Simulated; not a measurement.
**RbCl (model cell, started as wurtzite): phonons and vibrational spectra**

Aim: the vibrations of RbCl (model cell, started as wurtzite), their spectra, and whether the structure is stable.

Program: an electronic-structure code. Level of theory: DFT PBEsol, scalar-relativistic, plane waves, PAW; PAW set soft_1. Results are calculated unless marked as measured.

The structure was built from a prototype and need not be the compound's stable phase.

### Step 1. Starting point

Symmetry: P6_3mc, No. 186, hexagonal system. Conventional cell: a = 5.112 Å, b = 5.112 Å, c = 8.347 Å, α = 90.00°, β = 90.00°, γ = 120.00°. Rb has 4 Cl at 3.13 Å nearest. Nearest to Cl lie 4 Rb at 3.13 Å. Farther neighbours and most contacts between anions are not listed.

### Step 2. Bringing the structure to rest

The cell and atoms are relaxed, since residual forces and stress would shift the frequencies.

The input, input.yaml:

```yaml
crystal:
  lattice:
    - [5.1116, 0.0, 0.0]
    - [-2.5558, 4.42677, 0.0]
    - [0.0, 0.0, 8.34723]
  atoms:
    - { symbol: Rb, position: [0.333333, 0.666667, 0.0] }
    - { symbol: Rb, position: [0.666667, 0.333333, 0.5] }
    - { symbol: Cl, position: [0.333333, 0.666667, 0.375] }
    - { symbol: Cl, position: [0.666667, 0.333333, 0.875] }
kpoints:
  mp_grid: { grid: [6, 6, 4] }
hamiltonian:
  xc: pbesol
  pseudopotentials: { kind: paw, paw: { folder: soft_1 }, xc_functional: pbe }
scf:
  occupations: { method: gaussian, width: 0.02 }
output:
  forces: true
  stress: true
  eigenvalues: true
relax:
  adjacent_minimum: "off"
  f_tol: 0.005
  max_steps: 80
  cell: { stress_tol: 0.05 }
```

On the command line:

```console
$ dft run input.yaml --threads 4 --pin off --max-ram 10240MiB --backend cpu --events-out ev --progress --plain --runs-dir out
```

Numbers of over 12 decimals in the logs are rounded to 6 here.

The log of the run:

```text
Warning: the atoms were moved onto the symmetric positions of the space group found under crystal.symmetry.tolerance 1.0e-5 (fractional; no operation is sought that the atoms, as they stand in a round, miss by more than twice it, and no atom is moved by as much as it), and the run uses the moved positions. Before a round's move an operation carried an atom to 5.11e-6 Å from where it should land, the largest such dist [...]
Engine: dft, x86_64-unknown-linux-gnu
Pseudopotentials: kind: paw
Pseudopotential: Rb, paw, valence charge 9, recommended cutoff 420 eV (normal), soft_1/Rb.paw
Pseudopotential: Cl, paw, valence charge 7, recommended cutoff 420 eV (normal), soft_1/Cl.paw
Functional definition: PBEsol
  exchange = pbesol_x
  correlation = pbesol_c
Crystal: 4 atoms, lattice volume = 188.880 Å³
Basis set: ecut = 420 eV, 3717 PW (Γ), exchange–correlation on 72×72×120 points (8 copies of the dense FFT grid, shifted against one another)
Bands: 20, of which v1, the nominal top of the filled ones, is band 16 counted from 1 (15 counted from 0)
Symmetry: 12 space group operations
Space group: P63mc (ITA 186), of the structure as read, at distance tolerance 5.7e-5 Å
k-points: 21 of 144 (time reversal used)
Non-local potential: Rb, projectors of the file, l = 0: 3, l = 1: 2, l = 2: 2
Non-local potential: Cl, projectors of the file, l = 0: 2, l = 1: 2, l = 2: 1
PAW form: soft (Blöchl's): semilocal exchange-correlation on the pseudo side does not see the compensation charge
PAW frozen core: Rb, regenerated for the run's functional, and the local potential with it (the file was generated under x = pbe(κ = 0.804, μ = 0.219515), c = pbe(β = 0.066725))
PAW frozen core: Cl, regenerated for the run's functional, and the local potential with it (the file was generated under x = pbe(κ = 0.804, μ = 0.219515), c = pbe(β = 0.066725))
PAW one-centre angular grid: Rb, 110 points (default); XC on 64 Gauss nodes
PAW one-centre angular grid: Cl, 110 points (default); XC on 64 Gauss nodes
Initial density: superposition of atomic densities (chi_scale 0.1, normalization cell, long waves kept (reshape's long-wave potential 0.00 eV rms))
Initial wavefunctions: pseudopotential atomic-orbital guess
Functional: x = pbesol(κ = 0.804, μ = 0.123457), c = pbesol(β = 0.046)
SCF iter   1: F=—  HF=-8564.372720 eV  |F-HF|=—  |Δ(HF+E_count)|=         —  Δρ=3.30e-2  dr2=3.74e0  ethr=3.10e-3  ⟨swp⟩=9.6  Hψ=2540  notcnv=0
preconditioner: auto → Resta (q_TF=auto, 2.029 Å⁻¹)  ε∞=2.4  [insulator: Δε(μ)=3.418 eV  Ē_g=12.084 eV  σ=0.020 eV  W_gap=1.00  n_scr=22 (ndim 8)  ℏωp=14.3 eV  f_vac=0.022  D(μ)=0.00/eV (n_scr^D=0)  ε∞_Penn≈2.4]
SCF iter   2: F=—  HF=-8563.087217 eV  |F-HF|=—  |Δ(HF+E_count)|=    1.29e0  Δρ=9.71e-3  dr2=5.04e-1  ethr=3.10e-3  ⟨swp⟩=3.0  Hψ=1106  notcnv=0
SCF iter   3: F=—  HF=-8562.941084 eV  |F-HF|=—  |Δ(HF+E_count)|=   1.46e-1  Δρ=4.23e-3  dr2=7.91e-2  ethr=1.58e-3  ⟨swp⟩=3.0  Hψ=811  notcnv=0
SCF iter   4: F=—  HF=-8562.969194 eV  |F-HF|=—  |Δ(HF+E_count)|=   2.81e-2  Δρ=1.20e-3  dr2=6.90e-3  ethr=2.47e-4  ⟨swp⟩=4.0  Hψ=916  notcnv=0
SCF iter   5: F=—  HF=-8562.979898 eV  |F-HF|=—  |Δ(HF+E_count)|=   1.07e-2  Δρ=2.84e-4  dr2=3.23e-4  ethr=2.16e-5  ⟨swp⟩=4.9  Hψ=932  notcnv=0
SCF iter   6: F=—  HF=-8562.981351 eV  |F-HF|=—  |Δ(HF+E_count)|=   1.45e-3  Δρ=6.42e-5  dr2=9.16e-6  ethr=1.01e-6  ⟨swp⟩=3.0  Hψ=847  notcnv=0
SCF iter   7: F=—  HF=-8562.981293 eV  |F-HF|=—  |Δ(HF+E_count)|=   5.86e-5  Δρ=7.55e-6  dr2=1.80e-7  ethr=2.86e-8  ⟨swp⟩=2.0  Hψ=752  notcnv=0
SCF iter   8: F=-8562.981294 eV  HF=-8562.981294 eV  |F-HF|=3.02e-8  |Δ(HF+E_count)|=   1.12e-6  Δρ=1.86e-6  dr2=7.84e-9  ethr=3.13e-10  ⟨swp⟩=9.1  Hψ=2556  notcnv=0
SCF 1 converged in 8 iterations: F = -8562.981294 eV  dr2 = 7.84e-9
  greatest PAW one-centre occupation: 0.973 electrons in one spin orbital (limit 2), on the Rb atom at site 1 (counted from 0), in its partial waves of l = 0
relax step   1: F+E_penalty+E_count = -8562.98129389 eV  Δ(F+E_penalty+E_count) = +0.000e0 eV  max|allowed force component| = 2.064e-2 eV/Å  Δτ_max = 0.0000 Å  P = +0.251 GPa  Ω = 188.880 Å³  (8 SCF iters, dr2 threshold 1.00e-7 eV, accepted)
Crystal: 4 atoms, lattice volume = 190.961 Å³
Basis set: ecut = 420 eV, 3753 PW (Γ), exchange–correlation on 72×72×120 points (8 copies of the dense FFT grid, shifted against one another)
Initial density: handed on by an earlier stage of this run
Initial wavefunctions: those handed on with the density
iter 1 solved again at ethr=3.69e-6 eV; its pass at ethr=3.10e-3 eV (dr2=1.18e-3 eV) is discarded
SCF iter   1: F=—  HF=-8562.985746 eV  |F-HF|=—  |Δ(HF+E_count)|=         —  Δρ=4.89e-4  dr2=6.83e-4  ethr=3.69e-6  ⟨swp⟩=3.0  Hψ=3000  notcnv=0
preconditioner: auto → Resta (q_TF=auto, 2.026 Å⁻¹)  ε∞=2.4  [insulator: Δε(μ)=4.642 eV  Ē_g=12.195 eV  σ=0.020 eV  W_gap=1.00  n_scr=22 (ndim 8)  ℏωp=14.2 eV  f_vac=0.308  D(μ)=0.00/eV (n_scr^D=0)  ε∞_Penn≈2.4]
SCF iter   2: F=—  HF=-8562.985564 eV  |F-HF|=—  |Δ(HF+E_count)|=   1.82e-4  Δρ=2.14e-4  dr2=1.19e-4  ethr=2.13e-6  ⟨swp⟩=3.0  Hψ=686  notcnv=0
SCF iter   3: F=—  HF=-8562.985491 eV  |F-HF|=—  |Δ(HF+E_count)|=   7.34e-5  Δρ=5.63e-5  dr2=8.93e-6  ethr=3.72e-7  ⟨swp⟩=2.0  Hψ=716  notcnv=0
SCF iter   4: F=—  HF=-8562.985501 eV  |F-HF|=—  |Δ(HF+E_count)|=   9.85e-6  Δρ=1.59e-5  dr2=9.26e-7  ethr=2.79e-8  ⟨swp⟩=2.9  Hψ=778  notcnv=0
SCF iter   5: F=-8562.985502 eV  HF=-8562.985501 eV  |F-HF|=2.01e-7  |Δ(HF+E_count)|=   8.93e-7  Δρ=4.42e-6  dr2=5.46e-8  ethr=7.84e-10  ⟨swp⟩=7.9  Hψ=2229  notcnv=0
SCF 2 converged in 5 iterations: F = -8562.985502 eV  dr2 = 5.46e-8
relax step   2: F+E_penalty+E_count = -8562.98550169 eV  Δ(F+E_penalty+E_count) = -4.208e-3 eV  max|allowed force component| = 1.559e-2 eV/Å  Δτ_max = 0.0091 Å  P = +0.122 GPa  Ω = 190.961 Å³  energy of the carried Pulay correction = -2.129e-5 eV  (5 SCF iters, dr2 threshold 2.51e-7 eV, accepted)
Crystal: 4 atoms, lattice volume = 194.429 Å³
Basis set: ecut = 420 eV, 3801 PW (Γ), exchange–correlation on 72×72×120 points (8 copies of the dense FFT grid, shifted against one another)
iter 1 solved again at ethr=1.92e-5 eV; its pass at ethr=3.10e-3 eV (dr2=6.13e-3 eV) is discarded
SCF iter   1: F=—  HF=-8562.993439 eV  |F-HF|=—  |Δ(HF+E_count)|=         —  Δρ=1.61e-3  dr2=6.53e-3  ethr=1.92e-5  ⟨swp⟩=2.0  Hψ=3108  notcnv=0
preconditioner: auto → Resta (q_TF=auto, 2.020 Å⁻¹)  ε∞=2.3  [insulator: Δε(μ)=4.627 eV  Ē_g=12.188 eV  σ=0.020 eV  W_gap=1.00  n_scr=22 (ndim 8)  ℏωp=14.1 eV  f_vac=0.312  D(μ)=0.00/eV (n_scr^D=0)  ε∞_Penn≈2.3]
SCF iter   2: F=—  HF=-8562.991440 eV  |F-HF|=—  |Δ(HF+E_count)|=   2.00e-3  Δρ=6.75e-4  dr2=1.01e-3  ethr=1.92e-5  ⟨swp⟩=2.0  Hψ=758  notcnv=0
SCF iter   3: F=—  HF=-8562.991289 eV  |F-HF|=—  |Δ(HF+E_count)|=   1.52e-4  Δρ=1.60e-4  dr2=5.34e-5  ethr=3.15e-6  ⟨swp⟩=2.0  Hψ=744  notcnv=0
SCF iter   4: F=—  HF=-8562.991267 eV  |F-HF|=—  |Δ(HF+E_count)|=   2.16e-5  Δρ=2.92e-5  dr2=3.04e-6  ethr=1.67e-7  ⟨swp⟩=3.0  Hψ=815  notcnv=0
SCF iter   5: F=—  HF=-8562.991271 eV  |F-HF|=—  |Δ(HF+E_count)|=   3.39e-6  Δρ=1.11e-5  dr2=2.92e-7  ethr=9.50e-9  ⟨swp⟩=2.0  Hψ=714  notcnv=0
SCF iter   6: F=-8562.991271 eV  HF=-8562.991271 eV  |F-HF|=3.30e-8  |Δ(HF+E_count)|=   6.13e-7  Δρ=1.66e-6  dr2=7.71e-9  ethr=2.81e-10  ⟨swp⟩=7.9  Hψ=2200  notcnv=0
SCF 3 converged in 6 iterations: F = -8562.991271 eV  dr2 = 7.71e-9
relax step   3: F+E_penalty+E_count = -8562.99127124 eV  Δ(F+E_penalty+E_count) = -5.770e-3 eV  max|allowed force component| = 5.015e-4 eV/Å  Δτ_max = 0.0333 Å  P = -0.093 GPa  Ω = 194.429 Å³  energy of the carried Pulay correction = -5.625e-5 eV  (6 SCF iters, dr2 threshold 8.99e-8 eV, accepted)
[... from here on, the SCF cycles and remarks between the steps are left out ...]
relax step   4: F+E_penalty+E_count = -8562.99601673 eV  Δ(F+E_penalty+E_count) = -4.745e-3 eV  max|allowed force component| = 2.539e-3 eV/Å  Δτ_max = 0.0265 Å  P = -0.070 GPa  Ω = 193.373 Å³  energy of the carried Pulay correction = -4.567e-5 eV  (6 SCF iters, dr2 threshold 1.45e-7 eV, accepted)
relax step   5: F+E_penalty+E_count = -8563.01312104 eV  Δ(F+E_penalty+E_count) = -1.710e-2 eV  max|allowed force component| = 4.300e-2 eV/Å  Δτ_max = 0.0757 Å  P = -0.064 GPa  Ω = 190.075 Å³  energy of the carried Pulay correction = -1.225e-5 eV  (6 SCF iters, dr2 threshold 1.12e-7 eV, accepted)
relax step   6: F+E_penalty+E_count = -8563.05617246 eV  Δ(F+E_penalty+E_count) = -4.305e-2 eV  max|allowed force component| = 5.848e-2 eV/Å  Δτ_max = 0.1151 Å  P = -0.134 GPa  Ω = 185.108 Å³  energy of the carried Pulay correction = +3.919e-5 eV  (6 SCF iters, dr2 threshold 1.16e-7 eV, accepted)
relax step   7: F+E_penalty+E_count = -8563.12868552 eV  Δ(F+E_penalty+E_count) = -7.251e-2 eV  max|allowed force component| = 1.266e-1 eV/Å  Δτ_max = 0.1019 Å  P = -0.177 GPa  Ω = 179.489 Å³  energy of the carried Pulay correction = +9.906e-5 eV  (6 SCF iters, dr2 threshold 4.00e-7 eV, accepted)
relax step   8: F+E_penalty+E_count = -8563.20370958 eV  Δ(F+E_penalty+E_count) = -7.502e-2 eV  max|allowed force component| = 4.655e-2 eV/Å  Δτ_max = 0.1380 Å  P = +0.054 GPa  Ω = 172.450 Å³  energy of the carried Pulay correction = +1.767e-4 eV  (6 SCF iters, dr2 threshold 4.00e-7 eV, accepted)
relax step   9: F+E_penalty+E_count = -8563.20540260 eV  Δ(F+E_penalty+E_count) = -1.693e-3 eV  max|allowed force component| = 2.623e-3 eV/Å  Δτ_max = 0.0208 Å  P = +0.001 GPa  Ω = 173.003 Å³  energy of the carried Pulay correction = +1.705e-4 eV  (5 SCF iters, dr2 threshold 1.35e-7 eV, accepted)
relax step  10: F+E_penalty+E_count = -8563.19978506 eV  Δ(F+E_penalty+E_count) = +5.618e-3 eV  max|allowed force component| = 1.329e-2 eV/Å  Δτ_max = 0.0068 Å  P = -0.104 GPa  Ω = 175.349 Å³  energy of the carried Pulay correction = +1.444e-4 eV  (8 SCF iters, rejected (line search))
relax step  11: F+E_penalty+E_count = -8563.20541254 eV  Δ(F+E_penalty+E_count) = -9.943e-6 eV  max|allowed force component| = 2.120e-4 eV/Å  Δτ_max = 0.0014 Å  P = +0.004 GPa  Ω = 172.991 Å³  energy of the carried Pulay correction = +1.706e-4 eV  (8 SCF iters, accepted)
Basis set: ecut = 420 eV, 3393 PW (Γ), exchange–correlation on 80×80×90 points (8 copies of the dense FFT grid, shifted against one another)
Initial wavefunctions: pseudopotential atomic-orbital guess (no wavefunctions were taken with the density)
iter 1 solved again at ethr=1.27e-7 eV; its pass at ethr=3.10e-3 eV (dr2=4.07e-5 eV) is discarded
SCF iter   1: F=—  HF=-8563.205335 eV  |F-HF|=—  |Δ(HF+E_count)|=         —  Δρ=6.55e-5  dr2=7.63e-7  ethr=1.27e-7  ⟨swp⟩=4.7  Hψ=4110  notcnv=0
preconditioner: auto → Resta (q_TF=auto, 2.059 Å⁻¹)  ε∞=2.4  [insulator: Δε(μ)=4.644 eV  Ē_g=12.472 eV  σ=0.020 eV  W_gap=1.00  n_scr=22 (ndim 8)  ℏωp=14.9 eV  f_vac=0.250  D(μ)=0.00/eV (n_scr^D=0)  ε∞_Penn≈2.4]
SCF iter   2: F=—  HF=-8563.205462 eV  |F-HF|=—  |Δ(HF+E_count)|=   1.27e-4  Δρ=3.36e-5  dr2=1.97e-7  ethr=2.39e-9  ⟨swp⟩=2.1  Hψ=731  notcnv=0
SCF iter   3: F=—  HF=-8563.205493 eV  |F-HF|=—  |Δ(HF+E_count)|=   3.07e-5  Δρ=9.26e-7  dr2=8.01e-10  ethr=6.16e-10  ⟨swp⟩=2.0  Hψ=754  notcnv=0
SCF iter   4: F=—  HF=-8563.205493 eV  |F-HF|=—  |Δ(HF+E_count)|=   3.34e-9  Δρ=3.90e-7  dr2=8.93e-11  ethr=1.00e-12  ⟨swp⟩=7.4  Hψ=2369  notcnv=0
SCF iter   5: F=-8563.205493 eV  HF=-8563.205493 eV  |F-HF|=1.82e-11  |Δ(HF+E_count)|=  5.26e-10  Δρ=5.71e-8  dr2=4.06e-12  ethr=1.00e-12  ⟨swp⟩=5.1  Hψ=1694  notcnv=0
SCF 12 converged in 5 iterations: F = -8563.205493 eV  dr2 = 4.06e-12
relax step  12: F+E_penalty+E_count = -8563.20549313 eV  Δ(F+E_penalty+E_count) = -8.059e-5 eV  max|allowed force component| = 2.117e-4 eV/Å  Δτ_max = 0.0000 Å  P = +0.004 GPa  Ω = 172.991 Å³  stress off target by 3.91e-3 GPa  SCF on the basis re-selected at this cell (its energy is not comparable with the rows above)  (5 SCF iters)
basis re-selected at this cell: Δ(F+E_penalty+E_count) = -8.059e-5 eV, ΔP = -0.000 GPa vs the last step (what re-selecting the basis moved, of the pressure what is left beyond the Pulay correction that the steps carried, after the strain that the cell walked since its last selection, with what the two solves' SCF thresholds leave and, on support functions, any second-order correction that the steps lacked; it is no measure of the basis error at this ecutwfc). The dense FFT grid was sized anew with the basis: this SCF ran on 40×40×45 points, the steps before it on 36×36×60, so part of this shift can come from that change (see relax.cell in the input reference). [rest of the remark cut]
SCF converged after 5 iterations
Free energy (F): -8563.205493 eV
Harris-Foulkes:  -8563.205493 eV  (|F-HF|=1.82e-11)
Internal energy: -8563.205493 eV  (E = F + TS)
E sigma→0 (E₀):  -8563.205493 eV
Fermi energy:    2.080646 eV
--- Per-component energies (eV) ---
  E_band       = -252.911525
  E_kinetic    = 668.860489
  E_local      = -1934.231028  (includes V_loc(G=0)·N_el)
  E_nonlocal   = 441.390010
  E_hartree    = 575.756711
  E_xc         = -459.794259
  E_vxc        = -491.096972  (∫ρ·V_xc dr)
  E_paw        = -6430.487131  (= ΣΔE_a)
  E_vpaw       = -89.347659  (= ΣTr[D̂ρ^β])
  E_aug_tail   = 0.000181  (compensation charges beyond the density's cutoff)
  E_ewald      = -1425.104672
  E_core_change = 0.404207  (= ΣΔE_core)
  E_smearing   = -0.000000  (= −TS)
  E_closure    = 0.000000  (closes the sum)
  Σ components = -8563.205493   (vs F -8563.205493, Δ=0.00e0)
--- Forces (eV/Å), atoms counted from 1 ---
  atom   1  Rb     0.00000000    -0.00000000     0.00021162
  atom   2  Rb     0.00000000     0.00000000     0.00021162
  atom   3  Cl     0.00000000    -0.00000000    -0.00021178
  atom   4  Cl     0.00000000     0.00000000    -0.00021178
  max |Σ_I F_I| component: 3.22e-7 eV/Å
--- Stress (GPa, compression-positive) ---
        0.003503       0.000000      -0.000000
       -0.000000       0.003503      -0.000000
       -0.000000      -0.000000       0.003910
  P = ⅓ Tr σ = 0.0036 GPa (0.036 kbar)
--- Band table (eV; the first three rows and the last of 21) ---
  k-point 0: bands = [... 12 lower, -0.5353, -0.5353, -0.5040, -0.2416, 4.4029, 7.4578, 7.4578, 7.5593]
  k-point 1: bands = [... 12 lower, -0.5848, -0.5541, -0.5541, -0.5108, 4.7782, 6.6845, 7.8629, 7.8629]
  k-point 2: bands = [... 12 lower, -0.5811, -0.5811, -0.5811, -0.5811, 5.6103, 5.6103, 8.8788, 8.8788]
  k-point 20: bands = [... 12 lower, -0.5378, -0.5378, -0.4504, -0.4504, 6.3212, 6.3212, 8.3802, 8.3802]
--- Relaxed structure (11 steps of the walk, 10 accepted, 1 SCFs on fresh bases) ---
  F+E_penalty+E_count = -8563.20549313 eV   max|allowed force component| = 2.117e-4 eV/Å   (the final SCF, on the basis selected at the relaxed cell)
  cell:  # Å, volume = 172.9907 Å³
    - [5.549165, 0, 0]
    - [-2.774582, 4.805718, 0]
    - [0, 0, 6.486896652068]
  atoms:
    - { symbol: Rb, position: [0.333333, 0.666667, -0.062513] }
    - { symbol: Rb, position: [0.666667, 0.333333, 0.437487] }
    - { symbol: Cl, position: [0.333333, 0.666667, 0.437513] }
    - { symbol: Cl, position: [0.666667, 0.333333, 0.937513] }
```

Wall time 13 s (4 threads of AMD EPYC 9R14 (Zen 4), shared host); peak memory 0.61 GiB.

Relaxation path:

| step | energy less that of the first step (eV) | largest force component (eV/Å) | pressure (GPa) | volume (Å³) |
| --- | --- | --- | --- | --- |
| 1 | 0.0000 | 0.0206 | 0.25 | 188.88 |
| 2 | -0.0042 | 0.0156 | 0.12 | 190.96 |
| 3 | -0.0100 | 0.0005 | -0.09 | 194.43 |
| 4 | -0.0147 | 0.0025 | -0.07 | 193.37 |
| 5 | -0.0318 | 0.0430 | -0.06 | 190.07 |
| 6 | -0.0749 | 0.0585 | -0.13 | 185.11 |
| 7 | -0.1474 | 0.1266 | -0.18 | 179.49 |
| 8 | -0.2224 | 0.0466 | 0.05 | 172.45 |
| 9 | -0.2241 | 0.0026 | 0.00 | 173.00 |
| 10 | -0.2185 | 0.0133 | -0.10 | 175.35 |
| 11 | -0.2241 | 0.0002 | 0.00 | 172.99 |
| 12* | -0.2242 | 0.0002 | 0.00 | 172.99 |

Relaxation steps marked * repeat the geometry before them on a plane-wave basis chosen anew for their cell, so energy and pressure can jump there. Relaxation step 10 was tried and not accepted.

The run keeps the 12 symmetry operations that it works with, so distortions that break them were not tested.

| cell as run | before | after | change |
| --- | --- | --- | --- |
| a (Å) | 5.112 | 5.549 | +8.6 % |
| b (Å) | 5.112 | 5.549 | +8.6 % |
| c (Å) | 8.347 | 6.487 | -22.3 % |
| volume (Å³/atom) | 47.22 | 43.25 | -8.4 % |

The atoms that moved most (Å, as changes of fractional coordinates times the final cell):

| atom | dx | dy | dz | length |
| --- | --- | --- | --- | --- |
| Rb2 | 0.000 | 0.000 | -0.406 | 0.406 |
| Cl3 | 0.000 | 0.000 | 0.406 | 0.406 |
| Cl4 | 0.000 | 0.000 | 0.406 | 0.406 |
| Rb1 | 0.000 | 0.000 | -0.406 | 0.406 |

This step gave:

* pressure: 0.003639 GPa
* gap on the k-mesh: 4.644 eV
* volume per atom: 43.25 Å³
* direct gap on mesh: 4.644 eV

In this step the volume went from 47.22 to 43.25 Å³/atom.

### Step 3. Bringing the structure to rest

The relaxation is repeated from its end on the same settings, as a check that it has come to rest.

input.yaml, the sections that differ from step 2:

```yaml
crystal:
  lattice:
    - [5.5491646342, 0.0, 0.0]
    - [-2.7745823171, 4.805717543, 0.0]
    - [0.0, 0.0, 6.4868966521]
  atoms:
    - { symbol: Rb, position: [0.3333333333, 0.6666666667, -0.0625125126] }
    - { symbol: Rb, position: [0.6666666667, 0.3333333333, 0.4374874874] }
    - { symbol: Cl, position: [0.3333333333, 0.6666666667, 0.4375125126] }
    - { symbol: Cl, position: [0.6666666667, 0.3333333333, 0.9375125126] }
output:
  forces: true
  stress: true
  eigenvalues: true
  write_density: true
  write_potential: true
  elf: true
  volumetric_format: npy
# kpoints, hamiltonian, scf, relax: as in step 2
```

The log of the run:

```text
[...]
Crystal: 4 atoms, lattice volume = 172.991 Å³
Basis set: ecut = 420 eV, 3393 PW (Γ), exchange–correlation on 80×80×90 points (8 copies of the dense FFT grid, shifted against one another)
Bands: 20, of which v1, the nominal top of the filled ones, is band 16 counted from 1 (15 counted from 0)
Symmetry: 12 space group operations
[...]
k-points: 21 of 144 (time reversal used)
[...]
--- Relaxed structure (1 steps of the walk, 1 accepted, 1 SCFs on fresh bases) ---
[...]
cell:  # Å, volume = 172.9907 Å³
    - [5.549165, 0.0, 0.0]
    - [-2.774582, 4.805718, 0.0]
    - [0.0, 0.0, 6.4868966521]
  atoms:
    - { symbol: Rb, position: [0.333333, 0.666667, -0.0625125126] }
    - { symbol: Rb, position: [0.666667, 0.333333, 0.4374874874] }
    - { symbol: Cl, position: [0.333333, 0.666667, 0.437513] }
    - { symbol: Cl, position: [0.666667, 0.333333, 0.9375125126] }
[key lines of the parts left out:]
SCF converged after 4 iterations
Free energy (F): -8563.205493 eV
Fermi energy:    2.080646 eV
P = ⅓ Tr σ = 0.0036 GPa (0.036 kbar)
```

The job ended after 2.3 s (4 threads; peak memory 0.57 GiB; 8.3 s of CPU time).

Little changed from the start: no atom moved by 0.005 Å and no cell edge by 0.1 %.

In this step the volume went from 43.25 to 43.25 Å³/atom.

[end of part 1 of 3]

[Logs are printed without paths, hosts, clocks, repeated set-up lines and the standing remarks that a program may print on its own settings, such as how far it seeks lower states.]

[Hosts, paths, dates, database ids (printed as entryN), source tags and the programs' standing remarks are cut or masked in the printed files.]
